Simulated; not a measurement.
# A breaking trace: apex to apex contact, between Rh (111) faces with pyramids, part 6 of 7

Wanted: the geometry, energy and conductance at each step of a pull.

DFT PBE, plane waves, PAW; relaxation of a junction, electrodes held but for their tips (the session's first sound run).

So far, conductance of the junction (G₀): step 3 (transmission, displacement 0 Å) 2.25; step 5 (displacement 0.3 Å) 1.60; step 7 (displacement 0.6 Å) 1.10; step 9 (displacement 0.9 Å) 0.811; step 11 (displacement 1.2 Å) 0.551.

**13. The open system, displacement 1.5 Å**

This step: DFT PBE, plane waves, PAW; transmission of a junction between electrodes.

The transmission is computed for this geometry in the same way.

input.yaml reads:

```yaml
crystal:
  lattice:
    - [8.1246569158, 0.0, 0.0]
    - [4.0623284579, 7.0361592861, 0.0]
    - [0.0, 0.0, 23.5290856394]
  atoms:
    - { symbol: Rh, position: [0.722222222, 0.722222222, 2.0e-10] }
    - { symbol: Rh, position: [0.722222222, 0.055555556, 2.0e-10] }
    - { symbol: Rh, position: [0.722222222, 0.388888889, 2.0e-10] }
    - { symbol: Rh, position: [0.055555556, 0.722222222, 2.0e-10] }
    - { symbol: Rh, position: [0.0555555557, 0.0555555557, 2.0e-10] }
    - { symbol: Rh, position: [0.0555555557, 0.3888888887, 2.0e-10] }
    - { symbol: Rh, position: [0.388888889, 0.722222222, 2.0e-10] }
    - { symbol: Rh, position: [0.3888888887, 0.0555555557, 2.0e-10] }
    - { symbol: Rh, position: [0.388888889, 0.388888889, 2.0e-10] }
    - { symbol: Rh, position: [0.8333333333, 0.8333333333, 0.0939794927] }
    - { symbol: Rh, position: [0.833333333, 0.166666667, 0.0939794927] }
    - { symbol: Rh, position: [0.833333333, 0.5, 0.0939794927] }
    - { symbol: Rh, position: [0.166666667, 0.833333333, 0.0939794927] }
    - { symbol: Rh, position: [0.1666666667, 0.1666666667, 0.0939794927] }
    - { symbol: Rh, position: [0.166666667, 0.5, 0.0939794927] }
    - { symbol: Rh, position: [0.5, 0.833333333, 0.0939794927] }
    - { symbol: Rh, position: [0.5, 0.166666667, 0.0939794927] }
    - { symbol: Rh, position: [0.5, 0.5, 0.0939794927] }
    - { symbol: Rh, position: [0.9444444443, 0.9444444443, 0.1879589852] }
    - { symbol: Rh, position: [0.944444444, 0.277777778, 0.1879589852] }
    - { symbol: Rh, position: [0.9444444443, 0.6111111113, 0.1879589852] }
    - { symbol: Rh, position: [0.277777778, 0.944444444, 0.1879589852] }
    - { symbol: Rh, position: [0.277777778, 0.277777778, 0.1879589852] }
    - { symbol: Rh, position: [0.277777778, 0.611111111, 0.1879589852] }
    - { symbol: Rh, position: [0.6111111113, 0.9444444443, 0.1879589852] }
    - { symbol: Rh, position: [0.611111111, 0.277777778, 0.1879589852] }
    - { symbol: Rh, position: [0.611111111, 0.611111111, 0.1879589852] }
    - { symbol: Rh, position: [0.3944330574, 0.3944330574, 0.2761335426] }
    - { symbol: Rh, position: [0.7111338851, 0.3944330574, 0.2761335426] }
    - { symbol: Rh, position: [0.3944330574, 0.7111338851, 0.2761335426] }
    - { symbol: Rh, position: [0.5, 0.5, 0.3620744872] }
    - { symbol: Rh, position: [0.5, 0.5, 0.5439460202] }
    - { symbol: Rh, position: [0.6055669426, 0.6055669426, 0.6298869648] }
    - { symbol: Rh, position: [0.2888661149, 0.6055669426, 0.6298869648] }
    - { symbol: Rh, position: [0.6055669426, 0.2888661149, 0.6298869648] }
    - { symbol: Rh, position: [0.388888889, 0.388888889, 0.7180615222] }
    - { symbol: Rh, position: [0.388888889, 0.722222222, 0.7180615222] }
    - { symbol: Rh, position: [0.3888888887, 0.0555555557, 0.7180615222] }
    - { symbol: Rh, position: [0.722222222, 0.388888889, 0.7180615222] }
    - { symbol: Rh, position: [0.722222222, 0.722222222, 0.7180615222] }
    - { symbol: Rh, position: [0.722222222, 0.055555556, 0.7180615222] }
    - { symbol: Rh, position: [0.0555555557, 0.3888888887, 0.7180615222] }
    - { symbol: Rh, position: [0.055555556, 0.722222222, 0.7180615222] }
    - { symbol: Rh, position: [0.0555555557, 0.0555555557, 0.7180615222] }
    - { symbol: Rh, position: [0.5, 0.5, 0.8120410147] }
    - { symbol: Rh, position: [0.5, 0.833333333, 0.8120410147] }
    - { symbol: Rh, position: [0.5, 0.166666667, 0.8120410147] }
    - { symbol: Rh, position: [0.833333333, 0.5, 0.8120410147] }
    - { symbol: Rh, position: [0.8333333333, 0.8333333333, 0.8120410147] }
    - { symbol: Rh, position: [0.833333333, 0.166666667, 0.8120410147] }
    - { symbol: Rh, position: [0.166666667, 0.5, 0.8120410147] }
    - { symbol: Rh, position: [0.166666667, 0.833333333, 0.8120410147] }
    - { symbol: Rh, position: [0.1666666667, 0.1666666667, 0.8120410147] }
    - { symbol: Rh, position: [0.611111111, 0.611111111, 0.9060205072] }
    - { symbol: Rh, position: [0.6111111113, 0.9444444443, 0.9060205072] }
    - { symbol: Rh, position: [0.611111111, 0.277777778, 0.9060205072] }
    - { symbol: Rh, position: [0.9444444443, 0.6111111113, 0.9060205072] }
    - { symbol: Rh, position: [0.9444444443, 0.9444444443, 0.9060205072] }
    - { symbol: Rh, position: [0.944444444, 0.277777778, 0.9060205072] }
    - { symbol: Rh, position: [0.277777778, 0.611111111, 0.9060205072] }
    - { symbol: Rh, position: [0.277777778, 0.944444444, 0.9060205072] }
    - { symbol: Rh, position: [0.277777778, 0.277777778, 0.9060205072] }
kpoints:
  mp_grid: { grid: [4, 4, 1] }
scf:
  occupations: { method: fermi_dirac, width: 0.1 }
hamiltonian:
  xc: pbe
output:
  transmission:
    leads: [[53, 0]]
    e_range: [-0.42, 0.42]
    de: 0.035
    kmesh: [4, 4]
  write_potential: true
  write_density: true
  volumetric_format: npy
```

On the command line:

```bash
$ dft run input.yaml --threads 16 --pin off --max-ram 61440MiB --backend cuda --events-out ev --progress --plain --runs-dir out --max-vram 78GiB
```

Numbers of over 12 decimals in the logs are rounded to 6 here.

The log of the run:

```text
[...]
Crystal: 62 atoms, lattice volume = 1345.073 Å³
Basis set: ecut = 420 eV, 26365 PW (Γ)
Bands: 633, of which v1, the nominal top of the filled ones, is band 527 counted from 1 (526 counted from 0)
Symmetry: 12 space group operations
[...]
k-points: 4 of 16
[...]
transmission: 168 of 168 steps passed
[...]
SCF converged after 10 iterations
[...]
--- Transmission ---
  basis      : 499 plane waves across, 42 finite elements along
  points     : 4, standing for a mesh of 4 x 4
  on the GPU : 4 of these points
[...]
filled         : 22.1 meV under the level at which it is neutral
    channels       : 1.462500e1 a spin
[...]
junction   : crystal 0 to crystal 0, -0.41 to 20.91 Å
    transmission   : 3.680869e-1 a spin
[...]
resistance     : 2.1272e-2 Ω µm² beyond half of each lead's own
```

Wall time 1.9 min (1 × NVIDIA GB200 with 16 threads of Arm Neoverse V2, shared host); peak memory 6.4 GiB; 15 min of CPU time.

The conductance is 0.339 G₀. The conductance is 0.62 times that of the last run that gave one. The lead's Hamiltonian steps by 29.2 meV, which the program calls too much for a lead. The largest term of the program's error estimate is 82 %, from band edges of the leads and from resonances.

**14. Relaxing the junction, displacement 1.9 Å**

This step: DFT PBE, plane waves, PAW; relaxation of a junction, electrodes held but for their tips.

The electrodes are moved to a displacement of 1.9 Å, starting from the last relaxed geometry, with the added length put in thirds behind each tip atom and into one gap between the tips; the free atoms then relax.

The cell differs from the one that the last finished run ended in (c 23.529 → 23.929 Å).

input.yaml reads:

```yaml
crystal:
  lattice:
    - [8.1246569158, 0.0, 0.0]
    - [4.0623284579, 7.0361592861, 0.0]
    - [0.0, 0.0, 23.9290856394]
  atoms:
    - { symbol: Rh, position: [0.722222222, 0.722222222, 0.0] }
    - { symbol: Rh, position: [0.722222222, 0.055555556, 0.0] }
    - { symbol: Rh, position: [0.722222222, 0.388888889, 0.0] }
    - { symbol: Rh, position: [0.055555556, 0.722222222, 0.0] }
    - { symbol: Rh, position: [0.055555556, 0.055555556, 0.0] }
    - { symbol: Rh, position: [0.055555556, 0.388888889, 0.0] }
    - { symbol: Rh, position: [0.388888889, 0.722222222, 0.0] }
    - { symbol: Rh, position: [0.388888889, 0.055555556, 0.0] }
    - { symbol: Rh, position: [0.388888889, 0.388888889, 0.0] }
    - { symbol: Rh, position: [0.833333333, 0.833333333, 0.092408526] }
    - { symbol: Rh, position: [0.833333333, 0.166666667, 0.092408526] }
    - { symbol: Rh, position: [0.833333333, 0.5, 0.092408526] }
    - { symbol: Rh, position: [0.166666667, 0.833333333, 0.092408526] }
    - { symbol: Rh, position: [0.166666667, 0.166666667, 0.092408526] }
    - { symbol: Rh, position: [0.166666667, 0.5, 0.092408526] }
    - { symbol: Rh, position: [0.5, 0.833333333, 0.092408526] }
    - { symbol: Rh, position: [0.5, 0.166666667, 0.092408526] }
    - { symbol: Rh, position: [0.5, 0.5, 0.092408526] }
    - { symbol: Rh, position: [0.944444444, 0.944444444, 0.184817052] }
    - { symbol: Rh, position: [0.944444444, 0.277777778, 0.184817052] }
    - { symbol: Rh, position: [0.944444444, 0.611111111, 0.184817052] }
    - { symbol: Rh, position: [0.277777778, 0.944444444, 0.184817052] }
    - { symbol: Rh, position: [0.277777778, 0.277777778, 0.184817052] }
    - { symbol: Rh, position: [0.277777778, 0.611111111, 0.184817052] }
    - { symbol: Rh, position: [0.611111111, 0.944444444, 0.184817052] }
    - { symbol: Rh, position: [0.611111111, 0.277777778, 0.184817052] }
    - { symbol: Rh, position: [0.611111111, 0.611111111, 0.184817052] }
    - { symbol: Rh, position: [0.394433057, 0.394433057, 0.271517678] }
    - { symbol: Rh, position: [0.711133885, 0.394433057, 0.271517678] }
    - { symbol: Rh, position: [0.394433057, 0.711133885, 0.271517678] }
    - { symbol: Rh, position: [0.5, 0.5, 0.361594048] }
    - { symbol: Rh, position: [0.5, 0.5, 0.545997426] }
    - { symbol: Rh, position: [0.605566943, 0.605566943, 0.636073796] }
    - { symbol: Rh, position: [0.288866115, 0.605566943, 0.636073796] }
    - { symbol: Rh, position: [0.605566943, 0.288866115, 0.636073796] }
    - { symbol: Rh, position: [0.388888889, 0.388888889, 0.722774422] }
    - { symbol: Rh, position: [0.388888889, 0.722222222, 0.722774422] }
    - { symbol: Rh, position: [0.388888889, 0.055555556, 0.722774422] }
    - { symbol: Rh, position: [0.722222222, 0.388888889, 0.722774422] }
    - { symbol: Rh, position: [0.722222222, 0.722222222, 0.722774422] }
    - { symbol: Rh, position: [0.722222222, 0.055555556, 0.722774422] }
    - { symbol: Rh, position: [0.055555556, 0.388888889, 0.722774422] }
    - { symbol: Rh, position: [0.055555556, 0.722222222, 0.722774422] }
    - { symbol: Rh, position: [0.055555556, 0.055555556, 0.722774422] }
    - { symbol: Rh, position: [0.5, 0.5, 0.815182948] }
    - { symbol: Rh, position: [0.5, 0.833333333, 0.815182948] }
    - { symbol: Rh, position: [0.5, 0.166666667, 0.815182948] }
    - { symbol: Rh, position: [0.833333333, 0.5, 0.815182948] }
    - { symbol: Rh, position: [0.833333333, 0.833333333, 0.815182948] }
    - { symbol: Rh, position: [0.833333333, 0.166666667, 0.815182948] }
    - { symbol: Rh, position: [0.166666667, 0.5, 0.815182948] }
    - { symbol: Rh, position: [0.166666667, 0.833333333, 0.815182948] }
    - { symbol: Rh, position: [0.166666667, 0.166666667, 0.815182948] }
    - { symbol: Rh, position: [0.611111111, 0.611111111, 0.907591474] }
    - { symbol: Rh, position: [0.611111111, 0.944444444, 0.907591474] }
    - { symbol: Rh, position: [0.611111111, 0.277777778, 0.907591474] }
    - { symbol: Rh, position: [0.944444444, 0.611111111, 0.907591474] }
    - { symbol: Rh, position: [0.944444444, 0.944444444, 0.907591474] }
    - { symbol: Rh, position: [0.944444444, 0.277777778, 0.907591474] }
    - { symbol: Rh, position: [0.277777778, 0.611111111, 0.907591474] }
    - { symbol: Rh, position: [0.277777778, 0.944444444, 0.907591474] }
    - { symbol: Rh, position: [0.277777778, 0.277777778, 0.907591474] }
kpoints:
  mp_grid: { grid: [2, 2, 1] }
scf:
  occupations: { method: fermi_dirac, width: 0.1 }
hamiltonian:
  xc: pbe
relax:
  constraints:
    - { sites: [0, 1, 2, 3, 4, 5, 6, 7, 8, 9, 10, 11, 12, 13, 14, 15, 16, 17, 18, 19, 20, 21, 22, 23, 24, 25, 26, 35, 36, 37, 38, 39, 40, 41, 42, 43, 44, 45, 46, 47, 48, 49, 50, 51, 52, 53, 54, 55, 56, 57, 58, 59, 60, 61] }
  f_tol: 0.05
  max_steps: 45
```

The log of the run:

```text
[...]
Crystal: 62 atoms, lattice volume = 1367.939 Å³
Basis set: ecut = 420 eV, 26773 PW (Γ), exchange–correlation on 120×120×320 points (8 copies of the dense FFT grid, shifted against one another)
Bands: 633, of which v1, the nominal top of the filled ones, is band 527 counted from 1 (526 counted from 0)
Symmetry: 12 space group operations
[...]
k-points: 2 of 4
[...]
- { symbol: Rh, position: [0.722222, 0.388889, 0.0] }
    - { symbol: Rh, position: [0.055556, 0.722222, 0.0] }
    - { symbol: Rh, position: [0.055556, 0.055556, 0.0] }
    - { symbol: Rh, position: [0.055556, 0.388889, 0.0] }
    - { symbol: Rh, position: [0.388889, 0.722222, 0.0] }
    - { symbol: Rh, position: [0.388889, 0.055556, 0.0] }
[...]
- { symbol: Rh, position: [0.944444, 0.277778, 0.907591474] }
    - { symbol: Rh, position: [0.277777778, 0.611111, 0.907591474] }
    - { symbol: Rh, position: [0.277778, 0.944444, 0.907591474] }
    - { symbol: Rh, position: [0.277778, 0.277778, 0.907591474] }
[key lines of the parts left out:]
SCF converged after 5 iterations
```

Run time: 3.4 s. Hardware: 1 × NVIDIA GB200 with 16 threads; peak memory 1.5 GiB; 7.8 s of CPU time.

The largest force component on a free atom ends at 0.037 eV/Å, under the limit of 0.05. The apex atoms end 4.70 Å apart.

**15. Transmission, displacement 1.9 Å**

This step: DFT PBE, plane waves, PAW; transmission of a junction between electrodes.

The transmission is computed for this geometry in the same way.

input.yaml reads:

```yaml
crystal:
  lattice:
    - [8.1246569158, 0.0, 0.0]
    - [4.0623284579, 7.0361592861, 0.0]
    - [0.0, 0.0, 23.9290856394]
  atoms:
    - { symbol: Rh, position: [0.722222222, 0.722222222, 0.0] }
    - { symbol: Rh, position: [0.722222222, 0.055555556, 0.0] }
    - { symbol: Rh, position: [0.722222222, 0.388888889, 0.0] }
    - { symbol: Rh, position: [0.055555556, 0.722222222, 0.0] }
    - { symbol: Rh, position: [0.0555555557, 0.0555555557, 0.0] }
    - { symbol: Rh, position: [0.0555555557, 0.3888888887, 0.0] }
    - { symbol: Rh, position: [0.388888889, 0.722222222, 0.0] }
    - { symbol: Rh, position: [0.3888888887, 0.0555555557, 0.0] }
    - { symbol: Rh, position: [0.388888889, 0.388888889, 0.0] }
    - { symbol: Rh, position: [0.8333333333, 0.8333333333, 0.092408526] }
    - { symbol: Rh, position: [0.833333333, 0.166666667, 0.092408526] }
    - { symbol: Rh, position: [0.833333333, 0.5, 0.092408526] }
    - { symbol: Rh, position: [0.166666667, 0.833333333, 0.092408526] }
    - { symbol: Rh, position: [0.1666666667, 0.1666666667, 0.092408526] }
    - { symbol: Rh, position: [0.166666667, 0.5, 0.092408526] }
    - { symbol: Rh, position: [0.5, 0.833333333, 0.092408526] }
    - { symbol: Rh, position: [0.5, 0.166666667, 0.092408526] }
    - { symbol: Rh, position: [0.5, 0.5, 0.092408526] }
    - { symbol: Rh, position: [0.9444444443, 0.9444444443, 0.184817052] }
    - { symbol: Rh, position: [0.944444444, 0.277777778, 0.184817052] }
    - { symbol: Rh, position: [0.9444444443, 0.6111111113, 0.184817052] }
    - { symbol: Rh, position: [0.277777778, 0.944444444, 0.184817052] }
    - { symbol: Rh, position: [0.277777778, 0.277777778, 0.184817052] }
    - { symbol: Rh, position: [0.277777778, 0.611111111, 0.184817052] }
    - { symbol: Rh, position: [0.6111111113, 0.9444444443, 0.184817052] }
    - { symbol: Rh, position: [0.611111111, 0.277777778, 0.184817052] }
    - { symbol: Rh, position: [0.611111111, 0.611111111, 0.184817052] }
    - { symbol: Rh, position: [0.3944435682, 0.3944435682, 0.2714095091] }
    - { symbol: Rh, position: [0.7111128636, 0.3944435682, 0.2714095091] }
    - { symbol: Rh, position: [0.3944435682, 0.7111128636, 0.2714095091] }
    - { symbol: Rh, position: [0.5, 0.5, 0.3556814319] }
    - { symbol: Rh, position: [0.5, 0.5, 0.5519100421] }
    - { symbol: Rh, position: [0.6055564318, 0.6055564318, 0.6361819649] }
    - { symbol: Rh, position: [0.2888871364, 0.6055564318, 0.6361819649] }
    - { symbol: Rh, position: [0.6055564318, 0.2888871364, 0.6361819649] }
    - { symbol: Rh, position: [0.388888889, 0.388888889, 0.722774422] }
    - { symbol: Rh, position: [0.388888889, 0.722222222, 0.722774422] }
    - { symbol: Rh, position: [0.3888888887, 0.0555555557, 0.722774422] }
    - { symbol: Rh, position: [0.722222222, 0.388888889, 0.722774422] }
    - { symbol: Rh, position: [0.722222222, 0.722222222, 0.722774422] }
    - { symbol: Rh, position: [0.722222222, 0.055555556, 0.722774422] }
    - { symbol: Rh, position: [0.0555555557, 0.3888888887, 0.722774422] }
    - { symbol: Rh, position: [0.055555556, 0.722222222, 0.722774422] }
    - { symbol: Rh, position: [0.0555555557, 0.0555555557, 0.722774422] }
    - { symbol: Rh, position: [0.5, 0.5, 0.815182948] }
    - { symbol: Rh, position: [0.5, 0.833333333, 0.815182948] }
    - { symbol: Rh, position: [0.5, 0.166666667, 0.815182948] }
    - { symbol: Rh, position: [0.833333333, 0.5, 0.815182948] }
    - { symbol: Rh, position: [0.8333333333, 0.8333333333, 0.815182948] }
    - { symbol: Rh, position: [0.833333333, 0.166666667, 0.815182948] }
    - { symbol: Rh, position: [0.166666667, 0.5, 0.815182948] }
    - { symbol: Rh, position: [0.166666667, 0.833333333, 0.815182948] }
    - { symbol: Rh, position: [0.1666666667, 0.1666666667, 0.815182948] }
    - { symbol: Rh, position: [0.611111111, 0.611111111, 0.907591474] }
    - { symbol: Rh, position: [0.6111111113, 0.9444444443, 0.907591474] }
    - { symbol: Rh, position: [0.611111111, 0.277777778, 0.907591474] }
    - { symbol: Rh, position: [0.9444444443, 0.6111111113, 0.907591474] }
    - { symbol: Rh, position: [0.9444444443, 0.9444444443, 0.907591474] }
    - { symbol: Rh, position: [0.944444444, 0.277777778, 0.907591474] }
    - { symbol: Rh, position: [0.277777778, 0.611111111, 0.907591474] }
    - { symbol: Rh, position: [0.277777778, 0.944444444, 0.907591474] }
    - { symbol: Rh, position: [0.277777778, 0.277777778, 0.907591474] }
kpoints:
  mp_grid: { grid: [4, 4, 1] }
scf:
  occupations: { method: fermi_dirac, width: 0.1 }
hamiltonian:
  xc: pbe
output:
  transmission:
    leads: [[53, 0]]
    e_range: [-0.42, 0.42]
    de: 0.035
    kmesh: [4, 4]
  write_potential: true
  write_density: true
  volumetric_format: npy
```

The log of the run:

```text
[...]
Crystal: 62 atoms, lattice volume = 1367.939 Å³
Basis set: ecut = 420 eV, 26773 PW (Γ)
Bands: 633, of which v1, the nominal top of the filled ones, is band 527 counted from 1 (526 counted from 0)
Symmetry: 12 space group operations
[...]
k-points: 4 of 16
[...]
transmission: 176 of 176 steps passed
[...]
SCF converged after 10 iterations
[...]
--- Transmission ---
  basis      : 499 plane waves across, 44 finite elements along
  points     : 4, standing for a mesh of 4 x 4
  on the GPU : 4 of these points
[...]
filled         : 22.4 meV under the level at which it is neutral
    channels       : 1.462500e1 a spin
[...]
junction   : crystal 0 to crystal 0, -0.41 to 21.31 Å
    transmission   : 1.784327e-1 a spin
[...]
resistance     : 4.4682e-2 Ω µm² beyond half of each lead's own
```

Run time: 1.9 min. Hardware: 1 × NVIDIA GB200 with 16 threads; peak memory 6.4 GiB; 16 min of CPU time.

The conductance is 0.163 G₀. The conductance is 0.48 times that of the last run that gave one. The lead's Hamiltonian steps by 29.5 meV, which the program calls too much for a lead. The largest term of the program's error estimate is 75 %, from band edges of the leads and from resonances.

[end of part 6 of 7]

[Logs are printed without paths, hosts, clocks, repeated set-up lines and the standing remarks that a program may print on its own settings, such as how far it seeks lower states.]

[Hosts, paths, dates, database ids (printed as entryN), source tags and the programs' standing remarks are cut or masked in the printed files.]
